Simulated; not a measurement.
**Simulated STM of W(110)-(2x1)-Cl, hollow site**

Wanted: filled- and empty-state images of W(110)-(2x1)-Cl, hollow site.

Method: plane-wave DFT, PBE, built-in PAW, in the first sound run; inputs show where later runs differ.

This is a report of a sequence of runs, with most program output left out.

### 1. Starting point

The cell holds 9 atoms: 8 W and 1 Cl. Cell: a = 5.473 Å, b = 2.737 Å, c = 25.926 Å, α = 90.0°, β = 90.0°, γ = 70.5°. Vacuum lies along c.

### 2. Relaxing the slab

The structure is relaxed first, because levels and dipoles at a surface follow the positions of the outer atoms.

The input, input.yaml:

```yaml
crystal:
  lattice:
    - [5.4732805519, 0.0, 0.0]
    - [0.9122134253, 2.5801291957, 0.0]
    - [0.0, 0.0, 25.9259188611]
  atoms:
    - { symbol: W, position: [0.0, 0.0, 0.3278572322] }
    - { symbol: W, position: [0.5, 0.0, 0.3278572322] }
    - { symbol: W, position: [0.25, 0.5, 0.4140434708] }
    - { symbol: W, position: [0.75, 0.5, 0.4140434708] }
    - { symbol: W, position: [0.0, 0.0, 0.5002297094] }
    - { symbol: W, position: [0.5, 0.0, 0.5002297094] }
    - { symbol: W, position: [0.25, 0.5, 0.586415948] }
    - { symbol: W, position: [0.75, 0.5, 0.586415948] }
    - { symbol: Cl, position: [0.42, 0.84, 0.6721427678] }
kpoints:
  mp_grid: { grid: [6, 11, 1] }
hamiltonian:
  xc: pbe
scf:
  occupations: { method: fermi_dirac, width: 0.1 }
  convergence: { dr2_threshold: 1.0e-08 }
efield:
  axis: 3
  dipole_correction: true
  ramp_position: 0.97
  ramp_width: 0.06
relax:
  f_tol: 0.015
  max_steps: 90
  constraints: [{ sites: [0, 1, 2, 3] }]
output:
  write_potential: true
  write_density: true
  volumetric_format: npy
```

Started as:

```sh
$ dft run input.yaml --threads 4 --pin off --max-ram 6144MiB --backend cpu --events-out ev --progress --plain --runs-dir out
```

The job ended after 4.9 min (4 threads of Arm Neoverse N1, shared host; peak memory 1.2 GiB; 19 min of CPU time).

This run has no spin polarisation although its electron count is odd.

Step by step:

| step | energy less that of the first step (eV) | largest force component (eV/Å) |
| --- | --- | --- |
| 1 | 0.0000 | 1.6706 |
| 2 | -0.3141 | 0.4878 |
| 3 | -0.3545 | 0.3948 |
| 4 | -0.3696 | 0.1987 |
| 5 | -0.3693 | 0.1380 |
| 6 | -0.3754 | 0.0587 |
| 7 | -0.3762 | 0.0044 |

Relaxation step 5 was tried and not accepted.

The atoms that moved most (Å):

| atom | dx | dy | dz | length |
| --- | --- | --- | --- | --- |
| Cl9 | 0.105 | -0.083 | -0.303 | 0.331 |
| W8 | 0.079 | 0.077 | -0.005 | 0.111 |
| W7 | -0.032 | -0.022 | 0.040 | 0.056 |
| W6 | 0.002 | 0.007 | 0.045 | 0.045 |
| W5 | 0.012 | 0.007 | 0.020 | 0.025 |

Numbers from this step:

- energy at zero smearing: -84154.2646 eV
- work function, upper face: 4.189 eV
- work function, lower face: 4.898 eV
- dipole along the normal: 0.05531 e·Å
- step between the vacuum levels: -0.7087 eV

The relaxation took 7 steps and lowered the energy by 0.38 eV; the largest force on the free atoms ends at 0.0044 eV/Å.

The work function of the upper face is 4.19 eV.

### 3. Images and spectra

This step: plane-wave DFT, PBE, built-in PAW; Tersoff-Hamann images.

In the Tersoff-Hamann model the current follows the density of the states between the Fermi level and the bias, at the tip's place. That density is a faint tail, so the mesh is dense, empty bands are added and converged tightly, and narrow windows give the spectrum.

The input, input.yaml:

```yaml
crystal:
  lattice:
    - [5.4732805519, 0.0, 0.0]
    - [0.9122134253, 2.5801291957, 0.0]
    - [0.0, 0.0, 25.9259188611]
  atoms:
    - { symbol: W, position: [0.0, 0.0, 0.3278572322] }
    - { symbol: W, position: [0.5, 0.0, 0.3278572322] }
    - { symbol: W, position: [0.25, 0.5, 0.4140434708] }
    - { symbol: W, position: [0.75, 0.5, 0.4140434708] }
    - { symbol: W, position: [0.0017675092, 0.0026319292, 0.5010099385] }
    - { symbol: W, position: [0.4999120346, 0.0025707255, 0.5019633879] }
    - { symbol: W, position: [0.2455948992, 0.4913554387, 0.5879718415] }
    - { symbol: W, position: [0.7595278156, 0.5297781419, 0.5862154999] }
    - { symbol: Cl, position: [0.4444801458, 0.8079079148, 0.6604731169] }
kpoints:
  mp_grid: { grid: [12, 24, 1] }
hamiltonian:
  xc: pbe
scf:
  occupations: { method: fermi_dirac, width: 0.05 }
  convergence: { dr2_threshold: 1.0e-09 }
  n_extra_bands: 20
efield:
  axis: 3
  dipole_correction: true
  ramp_position: 0.97
  ramp_width: 0.06
output:
  band_densities:
    - { e_range: [-0.05, 0] }
    - { e_range: [-0.4, 0] }
    - { e_range: [-1.2, 0] }
    - { e_range: [0, 0.05] }
    - { e_range: [0, 0.4] }
    - { e_range: [0, 1.2] }
    - { e_range: [-2.0, -1.8] }
    - { e_range: [-1.8, -1.6] }
    - { e_range: [-1.6, -1.4] }
    - { e_range: [-1.4, -1.2] }
    - { e_range: [-1.2, -1.0] }
    - { e_range: [-1.0, -0.8] }
    - { e_range: [-0.8, -0.6] }
    - { e_range: [-0.6, -0.4] }
    - { e_range: [-0.4, -0.2] }
    - { e_range: [-0.2, 0.0] }
    - { e_range: [0.0, 0.2] }
    - { e_range: [0.2, 0.4] }
    - { e_range: [0.4, 0.6] }
    - { e_range: [0.6, 0.8] }
    - { e_range: [0.8, 1.0] }
    - { e_range: [1.0, 1.2] }
    - { e_range: [1.2, 1.4] }
    - { e_range: [1.4, 1.6] }
    - { e_range: [1.6, 1.8] }
    - { e_range: [1.8, 2.0] }
  band_residual_tolerance: 0.0001
  dos: { projected: true, e_range: [-5, 4] }
  write_potential: true
  write_density: true
  volumetric_format: npy
```

The job ended after 5.3 min (4 threads; peak memory 4.1 GiB; 21 min of CPU time).

Numbers from this step:

```yaml
energy_at_zero_smearing: -84154.2753 eV
work_function_upper_face: 4.201 eV
work_function_lower_face: 4.905 eV
dipole_along_the_normal: 0.05487 e·Å
decay_constant_at_minus_0p05_v: 1.222 Å⁻¹
decay_constant_at_minus_0p4_v: 1.237 Å⁻¹
decay_constant_at_minus_1p2_v: 1.253 Å⁻¹
decay_constant_at_plus_0p05_v: 1.193 Å⁻¹
decay_constant_at_plus_0p4_v: 1.191 Å⁻¹
decay_constant_at_plus_1p2_v: 1.102 Å⁻¹
step_between_the_vacuum_levels: -0.7031 eV
```

Tip height over the top atom over a1 and a2. Constant current at the density 9.633e-08 e/Å^3, sample bias +0.4 V.

Values in Å, 12 rows by 16 columns, each cell a mean:
```
4.74 4.85 4.95 5.05 5.13 5.17 5.19 5.19 5.15 5.09 5.02 4.92 4.79 4.69 4.64 4.65
4.74 4.85 4.96 5.05 5.13 5.17 5.19 5.19 5.15 5.10 5.02 4.92 4.79 4.69 4.64 4.65
4.74 4.85 4.96 5.05 5.13 5.17 5.19 5.19 5.16 5.10 5.02 4.93 4.80 4.69 4.64 4.65
4.74 4.85 4.95 5.05 5.13 5.17 5.19 5.19 5.16 5.10 5.03 4.93 4.80 4.70 4.64 4.65
4.74 4.85 4.95 5.05 5.13 5.17 5.19 5.19 5.16 5.11 5.03 4.93 4.81 4.70 4.64 4.65
4.74 4.84 4.95 5.04 5.12 5.17 5.19 5.19 5.16 5.11 5.03 4.94 4.81 4.71 4.65 4.65
4.74 4.84 4.95 5.04 5.12 5.17 5.19 5.19 5.16 5.10 5.03 4.94 4.81 4.71 4.65 4.65
4.74 4.84 4.95 5.04 5.12 5.16 5.19 5.18 5.15 5.10 5.03 4.93 4.81 4.71 4.65 4.65
4.74 4.84 4.95 5.04 5.12 5.16 5.18 5.18 5.15 5.10 5.02 4.93 4.80 4.71 4.65 4.65
4.74 4.84 4.95 5.04 5.12 5.16 5.18 5.18 5.15 5.09 5.02 4.92 4.80 4.70 4.64 4.65
4.74 4.85 4.95 5.04 5.12 5.16 5.18 5.18 5.15 5.09 5.02 4.92 4.79 4.70 4.64 4.65
4.74 4.85 4.95 5.04 5.12 5.17 5.19 5.18 5.15 5.09 5.01 4.92 4.79 4.69 4.64 4.65
```
Columns: a1 from 0 to 0.95; rows upwards: a2 from 0 to 0.95.

Tip height over the top atom over a1 and a2. Constant current at the density 1.207e-06 e/Å^3, sample bias -0.05 V.

Ten even steps from '_' (2.54 Å) to '@' (3.29 Å):
```
__..::==**##%%@@@@@@%%##**==::..________
__..::==**##%%@@@@@@%%%%**++--..________
__..::==**##%%@@@@@@@@%%**++--..________
__..::==**##%%@@@@@@@@%%##++--..________
__..::==**##%%@@@@@@@@%%##++--..________
__..::==**##%%@@@@@@@@%%##**==::________
__..::==**##%%@@@@@@@@%%##**==::..______
__..::==++##%%@@@@@@@@@@%%**==--..______
__..::--++##%%@@@@@@@@@@%%**++--..______
____::--++##%%@@@@@@@@%%%%**++--..______
____::--++**%%%%@@@@@@%%##**++--::..____
____::--++**##%%@@@@@@%%##**++--::..____
____::--++**##%%@@@@@@%%##**++--::..____
__..::--++**##%%%%@@%%%%##**==--::..____
__..::--++**##%%%%%%%%%%##++==--....____
__..::--++**##%%%%%%%%##**++==::....____
__..::==++**##%%%%%%%%##**++--::..______
__..::==++##%%%%%%%%%%##**++--::..______
__..::==++##%%%%@@%%%%##**==--..________
__..::==**##%%@@@@@@%%##**==--..________
```
Columns: a1 from 0 to 0.95; rows upwards: a2 from 0 to 0.95.

Tip height over the top atom over a1 and a2. Constant current at the density 8.673e-08 e/Å^3, sample bias -0.4 V.

Ten even steps from '0' (4.67 Å) to '9' (5.19 Å):
```
13467899999875421000
13467899999875421000
13467899999876421000
13467899999876421000
13467899999876421000
13467899999876421000
13467899999876431000
13467899999876431000
13467899999876431000
13467899999876431000
13467899999876431000
12467899999876431000
12467899999876431000
13467899999876431000
13467899999876431000
13467899999876421000
13467899999876421000
13467899999876421000
13467899999875421000
13467899999875421000
```
Columns: a1 from 0 to 0.95; rows upwards: a2 from 0 to 0.95.

Tip height over the top atom over a1 and a2. Constant current at the density 2.114e-05 e/Å^3, sample bias -1.2 V.

Ten even steps from '0' (2.53 Å) to '9' (3.30 Å):
```
01346789998764310000
01356789998765310000
01356789999865310000
01356899999875310000
01356899999875320000
01356899999875421000
01346789999876421000
01246789999876421000
01246789999876421000
01245789999876421000
01245789999876431000
00235788999876431000
00235678999876421000
00235678998876421000
00235678888875421000
00235678888765421000
01245678888765321000
01245788888765321000
01246788888765320000
01346788988764310000
```
Columns: a1 from 0 to 0.95; rows upwards: a2 from 0 to 0.95.

Density over a1 and a2. Constant height 5 Å over the top atom, sample bias +1.2 V.

Ten even steps from '0' (3.84 × 1e-7 e/Å³) to '9' (8.10 × 1e-7 e/Å³):
```
01235689999875321000
01235689999875321000
01235689999875421000
01235689999875421000
01235689999875421000
01235689999875421000
01235689999875421000
01235689999875421000
01235689999875421000
01235679999875421000
01235679999875421000
01235678999875421000
01235678999875421000
01235678999875421000
01235678999875421000
01235678999875421000
01235678999875421000
01235678999875421000
01235678999865421000
01235678999865421000
```
Columns: a1 from 0 to 0.95; rows upwards: a2 from 0 to 0.95.

The local density of states 4 A over the top atom by energy, zero at the Fermi level; values in e/(Å³ eV):

| energy (eV) | mean over the cell | over Cl (atom 9) | over W (atom 7) |
| --- | --- | --- | --- |
| -1.90 | 3.6e-7 | 6.6e-7 | 4.3e-7 |
| -1.70 | 3.9e-7 | 6.6e-7 | 4.4e-7 |
| -1.50 | 4.8e-7 | 8.3e-7 | 5.7e-7 |
| -1.30 | 3.7e-7 | 5.9e-7 | 4.4e-7 |
| -1.10 | 4.4e-7 | 5.9e-7 | 5.4e-7 |
| -0.90 | 4.4e-7 | 5.1e-7 | 4.9e-7 |
| -0.70 | 7.2e-7 | 1.1e-6 | 9.3e-7 |
| -0.50 | 1.8e-6 | 3.6e-6 | 2.5e-6 |
| -0.30 | 2.4e-6 | 4.1e-6 | 2.9e-6 |
| -0.10 | 2.7e-6 | 5.0e-6 | 3.8e-6 |
| -0.03 | 2.1e-6 | 3.6e-6 | 2.7e-6 |
| 0.03 | 2.7e-6 | 5.0e-6 | 4.2e-6 |
| 0.10 | 2.7e-6 | 4.9e-6 | 3.8e-6 |
| 0.30 | 2.5e-6 | 4.3e-6 | 3.0e-6 |
| 0.50 | 3.0e-6 | 4.8e-6 | 3.5e-6 |
| 0.70 | 3.5e-6 | 5.1e-6 | 3.4e-6 |
| 0.90 | 5.9e-6 | 8.9e-6 | 6.2e-6 |
| 1.10 | 8.4e-6 | 1.2e-5 | 9.5e-6 |
| 1.30 | 6.3e-6 | 9.1e-6 | 7.4e-6 |
| 1.50 | 9.3e-6 | 1.3e-5 | 1.0e-5 |
| 1.70 | 1.1e-5 | 1.5e-5 | 1.2e-5 |
| 1.90 | 2.4e-5 | 3.4e-5 | 2.7e-5 |

States from 0 to 0.05 eV. Table of planar mean of the window's density by height over the top atom:

```
height over the top atom (Å)  planar mean of the window's density (e/Å³)
                        1.50                                      5.0e-5
                        1.75                                      2.8e-5
                        2.00                                      1.5e-5
                        2.25                                      8.5e-6
                        2.50                                      4.7e-6
                        2.75                                      2.6e-6
                        3.00                                      1.4e-6
                        3.25                                      8.0e-7
                        3.50                                      4.4e-7
                        3.75                                      2.4e-7
                        4.00                                      1.3e-7
                        4.25                                      7.3e-8
                        4.50                                      4.0e-8
                        4.75                                      2.2e-8
                        5.00                                      1.2e-8
                        5.25                                      6.8e-9
                        5.50                                      3.8e-9
                        5.75                                      2.1e-9
                        6.00                                      1.2e-9
                        6.25                                     6.9e-10
                        6.50                                     4.0e-10
                        6.75                                     2.4e-10
                        7.00                                     1.5e-10
```

Projected DOS per atom over height of the atomic layer and energy from the Fermi level. Layers: W2 W2 W2 W2 Cl from below.

Ten even steps from '_' (0.10 states/eV) to '@' (1.92 states/eV), each cell a mean:
```
##@@@@@@__
##**####__
##++++##__
++++==**__
++++++++__
++====++__
++----==__
==::::--__
==....--__
==....==__
==....--__
++....--__
@@==--++__
%%==++**..
++++++**::
##******..
**%%##++..
--####==__
::------::
::--====--
++++++==::
::====::..
```
Columns: height of the atomic layer (Å) from 8.5 to 17.1 (not evenly spaced); rows upwards: energy from the Fermi level (eV) from -4.97 to 3.15.

Band density in the ca plane at fractional y = 0.000, with atoms of W within 0.2 Å of it.

Values in units of 1e-3 Å⁻³, 8 rows by 16 columns, each cell a mean:
```
7.2 2.5 0.5 1.0 3.0 1.8 0.9 1.9 1.1 0.2 0.0 0.0 0.0 0.0 0.0 0.0
3.0 1.2 0.8 0.6 1.3 1.0 0.8 2.2 1.2 0.2 0.0 0.0 0.0 0.0 0.0 0.0
4.8 1.8 0.7 0.7 2.1 2.4 1.1 1.9 0.7 0.1 0.0 0.0 0.0 0.0 0.0 0.0
8.1 3.2 0.4 1.1 3.3 3.1 1.5 1.4 0.5 0.5 0.1 0.0 0.0 0.0 0.0 0.0
8.7 2.1 0.4 0.8 3.3 2.7 1.4 1.5 1.1 1.6 0.2 0.0 0.0 0.0 0.0 0.0
3.5 1.2 0.6 0.5 2.6 1.8 0.9 1.7 0.8 0.9 0.1 0.0 0.0 0.0 0.0 0.0
4.0 1.1 0.6 0.7 1.8 2.0 0.7 2.0 0.7 0.1 0.0 0.0 0.0 0.0 0.0 0.0
6.7 2.4 0.4 1.0 2.5 2.5 0.8 1.9 1.0 0.1 0.0 0.0 0.0 0.0 0.0 0.0
```
Columns run along c (16.0 Å, from fractional 0.32 to 0.93 of the cell), rows up along a (5.5 Å). Atoms in or near the plane, at fractional coordinates: W at (0.33, 0.00), W at (0.33, 0.50), W at (0.50, 0.00), W at (0.50, 0.50).

Band density in the ca plane at fractional y = 0.000, with atoms of W within 0.2 Å of it.

Ten steps, logarithmic in the rise over the least value, from '0' (0.000 Å⁻³) to '9' (0.068 Å⁻³), each cell a mean:
```
89986424555777776556666543110000000000000000
99875444455677765566776543110000000000000000
87654455444456655557887643110000000000000000
87555555433455554457887642100000000000000000
87655554444567655567887532110000000000000000
99975444445678766667876433211000000000000000
99986423456787776667764454321100000000000000
89986423456887776667763576532100000000000000
99975433445678776567753677643100000000000000
88765544444577765567752677643100000000000000
87655555444466654467764455432100000000000000
87654555444456654457765433221000000000000000
88765444555567765456765432110000000000000000
99975434555677775445665432100000000000000000
89986423556777775445665532100000000000000000
```
Columns run along c (16.0 Å, from fractional 0.32 to 0.93 of the cell), rows up along a (5.5 Å). Atoms in or near the plane, at fractional coordinates: W at (0.33, 0.00), W at (0.33, 0.50), W at (0.50, 0.00), W at (0.50, 0.50).

Band density in the ca plane at fractional y = 0.000, with atoms of W within 0.2 Å of it.

Ten steps, logarithmic in the rise over the least value, from '0' (0.00 Å⁻³) to '9' (0.20 Å⁻³), each cell a mean:
```
99986434455777776556676543100000000000000000
99875444545677765556777543100000000000000000
88755555544466654457887643100000000000000000
87655556544456654567887542100000000000000000
88755555544567655568886532100000000000000000
99975444445678766667875332110000000000000000
99986433456787777667764344321000000000000000
99986433456887787666653566431100000000000000
99976434445678776566642677542100000000000000
88865455544577755566642566542100000000000000
87655556544466654467653455431000000000000000
87654556544466654456764332211000000000000000
88865445544577765456665432100000000000000000
99975434455677775445665432100000000000000000
88986433456787776545666542100000000000000000
```
Columns run along c (16.0 Å, from fractional 0.32 to 0.93 of the cell), rows up along a (5.5 Å). Atoms in or near the plane, at fractional coordinates: W at (0.33, 0.00), W at (0.33, 0.50), W at (0.50, 0.00), W at (0.50, 0.50).

By hand: a state at energy E under a flat barrier decays with κ = 0.512 √(barrier in eV) Å⁻¹. For the window at +0.05 V the mean barrier is 4.20 − (+0.03) = 4.18 eV, so κ = 1.05 Å⁻¹ for states at the zone centre; the fit gives 1.19 Å⁻¹. It is larger, as for states with momentum along the surface, which decay faster.

Over the biases and setpoints the corrugation runs from 0.36 to 1.1 Å.

### 4. Varying the input

A run with a changed input: it repeats the earlier run that gave the images with kpoints.mp_grid.grid from [12, 24, 1] to [3, 6, 1]; its output block differs too.

input.yaml, the sections that differ from step 3:

```yaml
kpoints:
  mp_grid: { grid: [3, 6, 1] }
output:
  band_densities: [{ e_range: [-0.4, 0] }, { e_range: [0, 0.4] }]
  write_potential: true
  write_density: true
  volumetric_format: npy
# crystal, hamiltonian, scf, efield: as in step 3
```

Elapsed: 19 s, on 4 threads; peak memory 1 GiB.

```
                                    quantity  this run  earlier run  difference
              work function, upper face (eV)     4.184        4.201      -0.018
              work function, lower face (eV)     4.946        4.905       0.042
               dipole along the normal (e·Å)   0.05950      0.05487      0.0046
              decay constant at -0.4 V (Å⁻¹)     1.152        1.237      -0.084
corrugation at -0.4 V, setpoint from 3 Å (Å)    0.4821       0.8636       -0.38
              decay constant at +0.4 V (Å⁻¹)     1.198        1.191      0.0064
corrugation at +0.4 V, setpoint from 3 Å (Å)     1.231       0.9388        0.29
```

What moves beyond 0.01 in its unit (for the dipole 0.5 % and 5e-5 e·Å, for corrugations under 0.1 Å a tenth of their size): corrugation at -0.4 V, setpoint from 3 Å (-0.381 Å), corrugation at +0.4 V, setpoint from 3 Å (+0.293 Å), dipole along the normal (+0.00464 e·Å), decay constant at -0.4 V (-0.0844 Å⁻¹) and work function, lower face (+0.0415 eV), among others.

The change shows in the results, which are not taken further.

(Part 1 of 2 ends here.)

[Logs are printed without paths, hosts, clocks, repeated set-up lines and the standing remarks that a program may print on its own settings, such as how far it seeks lower states.]

[Hosts, paths, dates, database ids (printed as entryN), source tags and the programs' standing remarks are cut or masked in the printed files.]
